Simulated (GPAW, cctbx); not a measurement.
# TiSb: deformation density and structure factors from DFT

Aim: compute the bonding part of the density of TiSb, find which reflections carry it, and see how it biases an ordinary refinement.

The structure was built from the NiAs structure type, with a starting volume within about 10 % of a database entry's, and then relaxed; it need not be the stable form. All numbers below are calculated.

## 1. Relax the structure

The density hangs on the geometry, so cell and atoms are relaxed first, with the symmetry held. The cutoff is set higher than for the density because stress converges slowly with plane waves.

Settings: GPAW 26.7.0, PBE, 570 eV, 6×6×3 k-points (along the axes of the calculation cell), Fermi–Dirac width 0.1 eV, BFGS to 0.03 eV/Å.

```text
cell
1.0
     3.988943428    0.000000000    0.000000000
    -1.994471714    3.454526343    0.000000000
     0.000000000    0.000000000    6.024163467
Ti Sb
2 2
Direct
0.000000000 0.000000000 0.000000000
0.000000000 0.000000000 0.500000000
0.333333333 0.666666667 0.250000000
0.666666667 0.333333333 0.750000000
```

```console
$ OMP_NUM_THREADS=1 mpirun -n 4 gpaw python run.py > gpaw.log
```

```text
BFGS:    0      -23.980554        1.043332
BFGS:    1      -24.014503        0.887637
BFGS:    2      -24.108046        0.103501
BFGS:    3      -24.109220        0.048231
BFGS:    4      -24.109344        0.039672
BFGS:    5      -24.109959        0.042830
BFGS:    6      -24.110388        0.040490
BFGS:    7      -24.110373        0.021831
cell  4.0559 4.0559 6.2221  90.00 90.00 120.00
volume 88.645 A^3, largest force 0.000 eV/A, largest stress 0.16 GPa
```

After 7 steps the volume has changed by +6.8 % and the energy by -0.130 eV; the largest stress left is 0.16 GPa. It took 2.6 min on 4 cores of Arm Neoverse N1 (shared host), peak memory 0.94 GiB.

Relaxed structure: P6_3/mmc (no. 194), a = 4.0559 Å, b = 4.0559 Å, c = 6.2221 Å, α = 90.00°, β = 90.00°, γ = 120.00°.

| atom | mult. | x | y | z |
| --- | --- | --- | --- | --- |
| Sb1 | 2 | 1/3 | 2/3 | 1/4 |
| Ti1 | 2 | 0 | 0 | 0 |

## 2. The all-electron density

X-rays see the whole electron density, so the PAW density is rebuilt with its core regions. Subtracting spherical free atoms from the same code cancels the cores and leaves the deformation density Δρ, the part due to bonding.

Settings: PBE, 450 eV, 7×7×4 k-points (along the axes of the calculation cell), Fermi–Dirac width 0.1 eV; primitive cell of 4 atoms.

```console
$ OMP_NUM_THREADS=1 mpirun -n 4 gpaw python run.py > gpaw.log
```

```text
|iter:   1|       0s |  -24.194626 | +0.29 |       |
|iter:   2|       2s |  -24.162351 | -1.90 | -1.42 |
|iter:   3|       4s |  -23.903586 | -1.61 | -1.45 |
...
|iter:   9|      12s |  -23.915338c| -5.94 | -3.69 |
|iter:  10|      13s |  -23.915339c| -6.77 | -4.29c|
|iter:  11|      13s |  -23.915340c| -7.76c| -5.18c|
```

```text
grid (40, 40, 64)  electrons 146.000  moved by bonding 0.831 e
deformation density beyond 0.5 A of the nuclei: max 0.098, min -0.134 e/A^3
atom        x       y       z   Voronoi charge  moment
Sb1    0.3333  0.6667  0.2500     -0.022       0.00
Sb2    0.6667  0.3333  0.7500     -0.022       0.00
Ti3    0.0000  0.0000  0.0000      0.022       0.00
Ti4    0.0000  0.0000  0.5000      0.022       0.00
mean inner potential of superposed free atoms 20.864 V
total magnetic moment 0.000 muB
```

Deformation density in a plane through the shortest contact of the Sb atom at the origin, in 0.01 e/Å³ (clipped at ±99); x from -1.6 to 4.4 Å, y from 2.4 down to -2.4 Å:

```text
 -2  -2  -2  -2  -5  -8   .   .  -5  -4  -2  -1  -1  -2  -2  -2
 -2  -2  -1  -2  -2  -1   5   6   4   1   1   1  -1  -2  -2  -2
 -1  -1   0   0   1   3   3   3   3   3   3   1  -1  -2  -1  -1
  0   0   0   0   2   5   5   5   4   3   3   0  -3  -3  -1   0
  1   1  -1  -3  -2   1   5   6   4   3   3  -2  -6  -4   0   1
  1   1  -2  -4   .  -4   1   5   4   3   8   .  -7  -1   2   3
  0   0  -3   .   .   .  -1   5   4   3   .   .   .   3   4   5
 -1  -2  -3  -4   .  -4  -1   3   2  -1  -6   .   9   3   4   5
 -2  -2  -2  -3  -2  -3   0   1   0  -4  -6  -2   3   3   4   6
 -2  -2  -1   0   1   0   0   0  -1  -3  -3   0   3   3   4   4
 -2  -2  -1   1   1   0   0  -1  -1  -2  -1   1   3   3   3   3
 -2  -1   0   1   1   0  -1  -2  -2  -2  -1   1   1   1   4   6
 -1  -1   0   1   1   0  -1  -2  -2  -2  -1  -1  -2  -4  -5   .
```

Atoms in or within 0.15 Å of the plane: Sb (0.0, 0.0), Ti (2.8, 0.0) Å. Dots mark points within about 0.45 Å of a nucleus; large values next to them are atomic features.

Hardly any net charge crosses the Voronoi midplanes, which need not mean no transfer: free-atom tails already reach into the neighbours' cells. Along the shortest contact from the Sb atom at the map's origin, Sb–Ti at 2.81 Å, Δρ is +0.05 e/Å³ at the midpoint; the highest value on the line, +0.07, lies at the edge of the range, 0.5 Å from Ti, and is an atomic rather than a bond feature: a modest build-up. At the midpoints of other shortest contacts it is +0.04 (Ti–Ti, 3.11 Å) e/Å³. Point values carry grid noise of about 0.01 e/Å³. The run needed 11 iterations, 25 s.

## 3. From the density to structure factors

The Fourier components of Δρ, added to those of the free atoms, give the static X-ray structure factors; the Mott–Bethe relation turns them into the Fourier components V of the potential that fast electrons feel.

```text
static structure factors of the conventional cell: F in electrons, V (Mott-Bethe) in volts
   h  k  l      d  |F| table  |F| free   |F| DFT   change   |V| free  |V| DFT  change %
   1  0  0  3.5125     8.761     8.802     8.601   -0.201     1.150    1.021    -11.2
   0  0  2  3.1111    52.185    52.286    52.537    0.251     2.860    2.734     -4.4
   1  0  1  3.0588    74.826    74.857    74.942    0.085     6.520    6.479     -0.6
   1  0  2  2.3289    71.293    71.194    70.846   -0.348     6.676    6.774      1.5
   1  1  0  2.0280   105.907   105.824   105.666   -0.158     8.544    8.577      0.4
   1  0  3  1.7859    63.209    63.195    63.067   -0.128     4.146    4.167      0.5
   2  0  0  1.7563     9.037     9.075     9.095    0.020     0.331    0.334      1.0
   1  1  2  1.6989    44.811    44.825    44.785   -0.039     1.966    1.972      0.3
   2  0  1  1.6902    61.793    61.772    61.513   -0.259     3.924    3.962      1.0
   0  0  4  1.5555    94.083    94.033    93.895   -0.139     6.502    6.519      0.3
   2  0  2  1.5294    59.145    59.116    59.195    0.079     4.340    4.330     -0.2
   1  0  4  1.4223     9.116     9.090     9.134    0.044     0.219    0.223      2.1
   2  0  3  1.3403    55.343    55.308    55.446    0.138     3.068    3.055     -0.4
   2  1  0  1.3276     9.094     9.054     9.011   -0.043     0.187    0.183     -2.1
```

The largest X-ray change is -0.35 e on 102, 0.5 % of |F|. For electrons V goes as (Z − F)/g², so a change of F counts against Z − F, which is small at low angle and wherever the atoms' terms cancel: |V| of 100 moves by -11.2 % (1.15 to 1.02 V) against -2.3 % in |F|. The last three rows still change by up to 0.14 e; the table stops while the angles are still low. The tabulated Hartree–Fock atoms differ from the free DFT atoms by up to 0.10 e, so the choice of reference atom matters too.

## 4. The functional ladder

The same geometry is run with other functionals, to see whether the bonding signal is larger than the spread between approximations. Free atoms are LDA for LDA and PBE otherwise; meta-GGAs and hybrids keep PBE cores. Any other changed setting is in the row's label.

```csv
run,ΔF 102 (e),ΔF 201 (e),ΔF 002 (e),q(Sb) (e),moved (e),time
PBE,-0.348,-0.259,+0.251,-0.022,0.831,25 s
LDA,-0.330,-0.259,+0.241,-0.024,0.804,23 s
r2SCAN,-0.402,-0.289,+0.328,-0.065,0.953,60 s
```

At the base's settings ΔF(102) spans -0.402 to -0.330 e, a spread of 21 % of the PBE value; over the three listed reflections the spread is at most 35 %, so the sign holds and the size hangs on the functional. Times are from shared hosts.

## 5. What a spherical-atom refinement makes of it

Routine crystallography fits spherical atoms. To see the bias, intensities are simulated from tabulated atoms plus the DFT change ΔF, so that bonding alone can misfit (3810 reflections of the full sphere, merged to the counts below, to 0.45 Å, 0.5 % proportional noise plus counting noise, assumed isotropic U as listed, Δρ smeared by the mean U) and refined with cctbx over different ranges.

```
                    range  data      R1  GooF  U Sb1 (true 0.0045)  U Ti1 (true 0.0061)  largest shift (Å)  Δρ max, min (e/Å³)
                 all data   225  0.0023  1.09               0.0045               0.0061             0.0000         0.27, -0.15
 low resolution, d > 0.84    44  0.0022  1.36               0.0044               0.0062             0.0000         0.08, -0.08
     high order, d < 0.75   166  0.0023  1.00               0.0045               0.0061             0.0000         0.18, -0.12
occupancies free, d > 0.7    70  0.0022  1.25               0.0045               0.0061             0.0000         0.13, -0.10
```

With all data GooF is 1.09, diluted by the many high-angle data; the misfit shows at low resolution; the top residual peak lies 0.50 Å from Ti and 2.57 Å from Sb. No U is off by more than 3 s.u. at low resolution. Symmetry fixes every coordinate, so the shifts are zero by construction. With Sb1 held at 1 and the scale free, the other occupancies refine to Ti1 0.999(0.002), within three s.u. of full.

## 6. Answer

Bonding moves 0.83 e in the primitive cell of TiSb and changes the structure factors of the conventional cell in the table above by at most 0.35 e (102, 0.5 %), and among reflections above 2 % of the strongest by up to 2.3 % (100). The shortest bond, Sb–Ti, has Δρ = +0.05 e/Å³ at its midpoint. At the base's settings ΔF(102) spans -0.402 to -0.330 e, a spread of 21 % of the PBE value; over the three listed reflections the spread is at most 35 %, so the sign holds and the size hangs on the functional. With all data GooF is 1.09, diluted by the many high-angle data. Limits: static density, frozen cores, no spin–orbit coupling.

[Outputs are excerpts: Python notices, other lines and further rows are left out; steps that failed or that the build refused (PBEsol, TPSS) are not shown.]

[Logs are printed without paths, hosts, clocks, repeated set-up lines and the standing remarks that a program may print on its own settings, such as how far it seeks lower states.]
